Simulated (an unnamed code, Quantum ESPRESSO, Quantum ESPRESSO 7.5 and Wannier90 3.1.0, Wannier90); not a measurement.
# straight Sc chain, spacing 3.02 Å: Wannier functions and conductance

How many channels does the wire offer, and does a small Wannier basis get them right? The wire: straight Sc chain, spacing 3.02 Å.

Method: plane-wave DFT, PBEsol, GBRV ultrasoft pseudopotentials (cross-check by the unnamed code with PAW datasets), in Quantum ESPRESSO 7.5 and Wannier90 3.1.0.

### 1. Starting point

The cell holds 1 atom: 1 Sc. Its edges and angles: a = 8.000 Å, b = 8.000 Å, c = 3.024 Å, α = 90.0°, β = 90.0°, γ = 90.0°. Vacuum lies along a and b. The structure's axis is c.

### 2. Self-consistent run

Input file scf.in:

```
&control
  prefix = 'scf'
  outdir = './out'
  pseudo_dir = './pseudo'
  calculation = 'scf'
  tprnfor = .true.
/
&system
  ibrav = 0
  nat = 1
  ntyp = 1
  ecutwfc = 34
  ecutrho = 170
  occupations = 'smearing'
  smearing = 'mv'
  degauss = 0.005
/
&electrons
  conv_thr = 1e-07
  mixing_beta = 0.4
  electron_maxstep = 120
  mixing_mode = 'local-TF'
/
ATOMIC_SPECIES
  Sc  44.9559  sc_pbesol_v1.uspp.F.UPF
CELL_PARAMETERS angstrom
  8.00000000000000 0.00000000000000 0.00000000000000
  0.00000000000000 8.00000000000000 0.00000000000000
  0.00000000000000 0.00000000000000 3.02400000000000
ATOMIC_POSITIONS crystal
  Sc  0.000000000000 0.000000000000 0.000000000000
K_POINTS automatic
  1 1 24 0 0 0
```

Started as:

```sh
OMP_NUM_THREADS=1 mpirun -n 2 pw.x -nk 2 -in scf.in > scf.out
```

The program printed:

```text
Program PWSCF v.7.5 starts
[citation notice left out]

     Parallel version (MPI & OpenMP), running on       2 processor cores
     Number of MPI processes:                 2
     Threads/MPI process:                     1

     MPI processes distributed on     1 nodes
[...]
Current dimensions of program PWSCF are:
     Max number of different atomic species (ntypx) = 10
     Max number of k-points (npk) =  40000
     Max angular momentum in pseudopotentials (lmaxx) =  4
     Message from routine setup:
     using ibrav=0 with symmetry is DISCOURAGED, use correct ibrav instead

     K-points division:     npool     =       2
     Subspace diagonalization in iterative solution of the eigenvalue problem:
     a serial algorithm will be used

     G-vector sticks info
     --------------------
     sticks:   dense  smooth     PW     G-vecs:    dense   smooth      PW
     Sum        3093    2469    749                48899    34929    5727

     Using Slab Decomposition

     bravais-lattice index     =            0
     lattice parameter (alat)  =      15.1178  a.u.
     unit-cell volume          =    1306.0457 (a.u.)^3
     number of atoms/cell      =            1
     number of atomic types    =            1
     number of electrons       =        11.00
     number of Kohn-Sham states=           10
     kinetic-energy cutoff     =      34.0000  Ry
     charge density cutoff     =     170.0000  Ry
     scf convergence threshold =      1.0E-07
     mixing beta               =       0.4000
     number of iterations used =            8  local-TF  mixing
     Exchange-correlation= SLA  PW   PSX  PSC
                           (   1   4  10   8   0   0   0)

     celldm(1)=  15.117809  celldm(2)=   0.000000  celldm(3)=   0.000000
     celldm(4)=   0.000000  celldm(5)=   0.000000  celldm(6)=   0.000000

     crystal axes: (cart. coord. in units of alat)
               a(1) = (   1.000000   0.000000   0.000000 )
               a(2) = (   0.000000   1.000000   0.000000 )
               a(3) = (   0.000000   0.000000   0.378000 )

     reciprocal axes: (cart. coord. in units 2 pi/alat)
               b(1) = (  1.000000  0.000000  0.000000 )
               b(2) = (  0.000000  1.000000  0.000000 )
               b(3) = (  0.000000  0.000000  2.645503 )

     PseudoPot. # 1 for Sc read from file:
     ./pseudo/sc_pbesol_v1.uspp.F.UPF
     Pseudo is Ultrasoft + core correction, Zval = 11.0
     Generated by new atomic code, or converted to UPF format
     Using radial grid of  849 points,  6 beta functions with:
                l(1) =   0
                l(2) =   0
                l(3) =   1
                l(4) =   1
                l(5) =   2
                l(6) =   2
     Q(r) pseudized with  6 coefficients,  rinner =    1.200   1.200   1.200
                                                       1.200   1.200

     atomic species   valence    mass     pseudopotential
     Sc               11.00    44.95590     Sc( 1.00)

     16 Sym. Ops., with inversion, found

   Cartesian axes

     site n.     atom                  positions (alat units)
         1        Sc     tau(   1) = (   0.0000000   0.0000000   0.0000000  )

     number of k points=    13  Marzari-Vanderbilt smearing, width (Ry)=  0.0050
                       cart. coord. in units 2pi/alat
        k(    1) = (   0.0000000   0.0000000   0.0000000), wk =   0.0833333
        k(    2) = (   0.0000000   0.0000000   0.1102293), wk =   0.1666667
        k(    3) = (   0.0000000   0.0000000   0.2204586), wk =   0.1666667
        k(    4) = (   0.0000000   0.0000000   0.3306878), wk =   0.1666667
        k(    5) = (   0.0000000   0.0000000   0.4409171), wk =   0.1666667
        k(    6) = (   0.0000000   0.0000000   0.5511464), wk =   0.1666667
        k(    7) = (   0.0000000   0.0000000   0.6613757), wk =   0.1666667
        k(    8) = (   0.0000000   0.0000000   0.7716049), wk =   0.1666667
        k(    9) = (   0.0000000   0.0000000   0.8818342), wk =   0.1666667
        k(   10) = (   0.0000000   0.0000000   0.9920635), wk =   0.1666667
[...]
k(   13) = (   0.0000000   0.0000000  -1.3227513), wk =   0.0833333

     Dense  grid:    48899 G-vectors     FFT dimensions: (  64,  64,  24)

     Smooth grid:    34929 G-vectors     FFT dimensions: (  60,  60,  24)

     Estimated max dynamical RAM per process >     104.70 MB

     Estimated total dynamical RAM >     197.46 MB

     Initial potential from superposition of free atoms

     starting charge      10.9977, renormalised to      11.0000

     negative rho (up, down):  1.930E-04 0.000E+00
     Starting wfcs are   13 randomized atomic wfcs

     total cpu time spent up to now is        0.5 secs

     per-process dynamical memory:    32.1 Mb

     Self-consistent Calculation

     iteration #  1     ecut=    34.00 Ry     beta= 0.40
     Davidson diagonalization with overlap
     ethr =  1.00E-02,  avg # of iterations =  1.4

     negative rho (up, down):  1.630E-05 0.000E+00

     total cpu time spent up to now is        1.1 secs

     total energy              =     -94.01018449 Ry
     estimated scf accuracy    <       0.14521577 Ry

     iteration #  2     ecut=    34.00 Ry     beta= 0.40
[...]
total energy              =     -93.99501586 Ry
     estimated scf accuracy    <       0.06228314 Ry

     iteration #  3     ecut=    34.00 Ry     beta= 0.40
[...]
total energy              =     -93.99822999 Ry
     estimated scf accuracy    <       0.00763107 Ry

     iteration #  4     ecut=    34.00 Ry     beta= 0.40
[...]
negative rho (up, down):  5.345E-07 0.000E+00

[...]
total energy              =     -94.00034402 Ry
     estimated scf accuracy    <       0.00174553 Ry

     iteration #  5     ecut=    34.00 Ry     beta= 0.40
[...]
negative rho (up, down):  1.013E-06 0.000E+00

[...]
total energy              =     -94.00045051 Ry
     estimated scf accuracy    <       0.00056750 Ry

     iteration #  6     ecut=    34.00 Ry     beta= 0.40
[...]
negative rho (up, down):  1.110E-06 0.000E+00

[...]
total energy              =     -94.00042645 Ry
     estimated scf accuracy    <       0.00028667 Ry

     iteration #  7     ecut=    34.00 Ry     beta= 0.40
[...]
negative rho (up, down):  2.521E-06 0.000E+00

[...]
total energy              =     -94.00041633 Ry
     estimated scf accuracy    <       0.00009411 Ry

     iteration #  8     ecut=    34.00 Ry     beta= 0.40
[...]
negative rho (up, down):  9.587E-06 0.000E+00

[...]
total energy              =     -94.00044610 Ry
     estimated scf accuracy    <       0.00001001 Ry

     iteration #  9     ecut=    34.00 Ry     beta= 0.40
[...]
negative rho (up, down):  7.023E-06 0.000E+00

[...]
total energy              =     -94.00044683 Ry
     estimated scf accuracy    <       0.00000652 Ry

     iteration # 10     ecut=    34.00 Ry     beta= 0.40
[...]
negative rho (up, down):  7.978E-06 0.000E+00

[...]
total energy              =     -94.00044787 Ry
     estimated scf accuracy    <       0.00000032 Ry

     iteration # 11     ecut=    34.00 Ry     beta= 0.40
[...]
negative rho (up, down):  7.777E-06 0.000E+00

[...]
End of self-consistent calculation

          k = 0.0000 0.0000 0.0000 (  4335 PWs)   bands (ev):

   -51.4741 -30.4073 -30.4073 -29.5594  -3.6790  -1.1804  -0.8331  -0.7567
    -0.2421  -0.2421

          k = 0.0000 0.0000 0.1102 (  4355 PWs)   bands (ev):

   -51.4733 -30.4066 -30.4066 -29.5667  -3.6387  -1.1523  -0.8210  -0.7459
    -0.2578  -0.2576

          k = 0.0000 0.0000 0.2205 (  4387 PWs)   bands (ev):

   -51.4710 -30.4044 -30.4044 -29.5881  -3.5192  -1.0686  -0.7852  -0.7139
    -0.3075  -0.3074

          k = 0.0000 0.0000 0.3307 (  4379 PWs)   bands (ev):

   -51.4673 -30.4008 -30.4008 -29.6221  -3.3239  -0.9316  -0.7279  -0.6624
    -0.3934  -0.3933

          k = 0.0000 0.0000 0.4409 (  4371 PWs)   bands (ev):

   -51.4624 -30.3961 -30.3961 -29.6660  -3.0585  -0.7456  -0.6523  -0.5944
    -0.5127  -0.5126

          k = 0.0000 0.0000 0.5511 (  4335 PWs)   bands (ev):

   -51.4567 -30.3907 -30.3907 -29.7168  -2.7304  -0.6559  -0.6558  -0.5631
    -0.5183  -0.5137

[...]
the Fermi energy is    -1.1016 ev

!    total energy              =     -94.00044797 Ry
     estimated scf accuracy    <       0.00000002 Ry
     smearing contrib. (-TS)   =      -0.00004823 Ry
     internal energy E=F+TS    =     -94.00039974 Ry

     The total energy is F=E-TS. E is the sum of the following terms:
     one-electron contribution =    -118.06822654 Ry
     hartree contribution      =      56.26682893 Ry
     xc contribution           =     -12.98973338 Ry
     ewald contribution        =     -19.20926876 Ry

     convergence has been achieved in  11 iterations

     negative rho (up, down):  7.777E-06 0.000E+00

     Forces acting on atoms (cartesian axes, Ry/au):

     atom    1 type  1   force =     0.00000000    0.00000000    0.00000000

     Total force =     0.000000     Total SCF correction =     0.000000

[...]
=------------------------------------------------------------------------------=
   JOB DONE.
=------------------------------------------------------------------------------=
```

Run time: 7.9 s. Hardware: 2 MPI ranks of Arm Neoverse V2, shared host; peak memory 0.16 GiB.

This step gave:

```
free energy  : -1278.9412 eV
Fermi energy : -1.102 eV
```

The program's own clock; routines nest. Time by routine:

| routine | wall time (s) | calls |
| --- | --- | --- |
| PWSCF | 7.36 | 1 |
| electrons | 6.76 | 1 |
| c_bands | 2.87 | 11 |
| cegterg | 2.61 | 77 |
| h_psi | 2.26 | 308 |
| fftw | 2.21 | 4576 |
| vloc_psi | 2.09 | 308 |
| mix_rho | 1.43 | 11 |
| sum_band | 1.34 | 11 |
| newd | 0.82 | 12 |
| ffts | 0.74 | 933 |
| init_run | 0.39 | 1 |
| v_of_rho | 0.36 | 12 |
| fft | 0.17 | 165 |

The run needed 11 iterations to bring the estimated error under 1e-07 Ry.

### 3. Full uniform mesh without symmetry

Wannier90 needs the states on a whole uniform mesh, listed point by point, without symmetry.

Input file nscf.in:

```
&control
  prefix = 'nscf'
  outdir = './out'
  pseudo_dir = './pseudo'
  calculation = 'nscf'
/
&system
  ibrav = 0
  nat = 1
  ntyp = 1
  ecutwfc = 34
  ecutrho = 170
  occupations = 'smearing'
  smearing = 'mv'
  degauss = 0.005
  nosym = .true.
  noinv = .true.
  nbnd = 20
/
&electrons
  conv_thr = 1e-09
  mixing_beta = 0.4
  electron_maxstep = 120
  mixing_mode = 'local-TF'
  diago_full_acc = .true.
/
ATOMIC_SPECIES
  Sc  44.9559  sc_pbesol_v1.uspp.F.UPF
CELL_PARAMETERS angstrom
  8.00000000000000 0.00000000000000 0.00000000000000
  0.00000000000000 8.00000000000000 0.00000000000000
  0.00000000000000 0.00000000000000 3.02400000000000
ATOMIC_POSITIONS crystal
  Sc  0.000000000000 0.000000000000 0.000000000000
K_POINTS crystal
12
  0.0000000000 0.0000000000 0.0000000000 0.0833333333
  0.0000000000 0.0000000000 0.0833333333 0.0833333333
  0.0000000000 0.0000000000 0.1666666667 0.0833333333
  0.0000000000 0.0000000000 0.2500000000 0.0833333333
  0.0000000000 0.0000000000 0.3333333333 0.0833333333
  0.0000000000 0.0000000000 0.4166666667 0.0833333333
  0.0000000000 0.0000000000 0.5000000000 0.0833333333
  0.0000000000 0.0000000000 0.5833333333 0.0833333333
  0.0000000000 0.0000000000 0.6666666667 0.0833333333
  0.0000000000 0.0000000000 0.7500000000 0.0833333333
  0.0000000000 0.0000000000 0.8333333333 0.0833333333
  0.0000000000 0.0000000000 0.9166666667 0.0833333333
```

Started as:

```sh
cp -r out/scf.save out/nscf.save
cp out/scf.xml out/nscf.xml
OMP_NUM_THREADS=1 mpirun -n 2 pw.x -nk 1 -in nscf.in > nscf.out
```

The program printed:

```text
[banner, memory and clock lines left out]
Program PWSCF v.7.5 starts
[citation notice left out]

[...]
bravais-lattice index     =            0
     lattice parameter (alat)  =      15.1178  a.u.
     unit-cell volume          =    1306.0457 (a.u.)^3
     number of atoms/cell      =            1
     number of atomic types    =            1
     number of electrons       =        11.00
     number of Kohn-Sham states=           20
     kinetic-energy cutoff     =      34.0000  Ry
     charge density cutoff     =     170.0000  Ry
     Exchange-correlation= SLA  PW   PSX  PSC
                           (   1   4  10   8   0   0   0)

[...]
PseudoPot. # 1 for Sc read from file:
     ./pseudo/sc_pbesol_v1.uspp.F.UPF
     Pseudo is Ultrasoft + core correction, Zval = 11.0
     Generated by new atomic code, or converted to UPF format
     Using radial grid of  849 points,  6 beta functions with:
                l(1) =   0
                l(2) =   0
                l(3) =   1
                l(4) =   1
                l(5) =   2
                l(6) =   2
     Q(r) pseudized with  6 coefficients,  rinner =    1.200   1.200   1.200
                                                       1.200   1.200

     atomic species   valence    mass     pseudopotential
     Sc               11.00    44.95590     Sc( 1.00)

     No symmetry found

[...]
number of k points=    12  Marzari-Vanderbilt smearing, width (Ry)=  0.0050
[...]
Dense  grid:    48899 G-vectors     FFT dimensions: (  64,  64,  24)

     Smooth grid:    34929 G-vectors     FFT dimensions: (  60,  60,  24)

     The potential is recalculated from file :
     ./out/nscf.save/charge-density

     negative rho (up, down):  7.777E-06 0.000E+00
     Starting wfcs are   13 randomized atomic wfcs +    7 random wfcs

     Band Structure Calculation
     Davidson diagonalization with overlap

     ethr =  9.09E-12,  avg # of iterations = 45.8

     End of band structure calculation

          k = 0.0000 0.0000 0.0000 (  4335 PWs)   bands (ev):

   -51.4741 -30.4073 -30.4073 -29.5595  -3.6790  -1.1804  -0.8331  -0.7567
    -0.2420  -0.2420   1.1369   1.1369   1.3827   2.2629   3.6791   3.6791
     4.1270   4.3735   7.4643   7.4643

          k = 0.0000 0.0000 0.2205 (  4387 PWs)   bands (ev):

   -51.4710 -30.4043 -30.4043 -29.5882  -3.5193  -1.0686  -0.7852  -0.7138
    -0.3075  -0.3075   1.1876   1.1876   1.4808   2.3541   3.8175   3.8175
     4.2104   4.4789   7.6193   7.6193

[...]
the Fermi energy is    -1.0993 ev
     (compare with:    -1.1016 eV, computed in scf)

[...]
```

Run time: 6.8 s. Hardware: 2 MPI ranks; peak memory 0.11 GiB; 13 s of CPU time.

This step gave:

| Quantity | Value |
| --- | --- |
| Fermi energy | -1.099 eV |

The program's own clock; routines nest. Time by routine:

| routine | wall time (s) | calls |
| --- | --- | --- |
| PWSCF | 6.2 | 1 |
| electrons | 5.96 | 1 |
| c_bands | 5.96 | 1 |
| cegterg | 5.74 | 33 |
| h_psi | 4.33 | 594 |
| vloc_psi | 4.08 | 594 |
| fftw | 3.72 | 11798 |
| cdiaghg | 0.21 | 561 |
| init_run | 0.16 | 1 |
| h_psi:calbec | 0.12 | 594 |
| calbec | 0.12 | 594 |
| add_vuspsi | 0.11 | 594 |
| s_psi | 0.1 | 594 |
| newd | 0.07 | 1 |

(Continued in part 2 of 5.)

[Logs are printed without paths, hosts, clocks, repeated set-up lines and the standing remarks that a program may print on its own settings, such as how far it seeks lower states.]

[Hosts, paths, dates, database ids (printed as entryN), source tags and the programs' standing remarks are cut or masked in the printed files.]

[Maps of the electrostatic potential energy from the unnamed code leave out the sawtooth potential of an applied field or a dipole correction, so their vacuum need not be flat; planar profiles and work functions include it.]
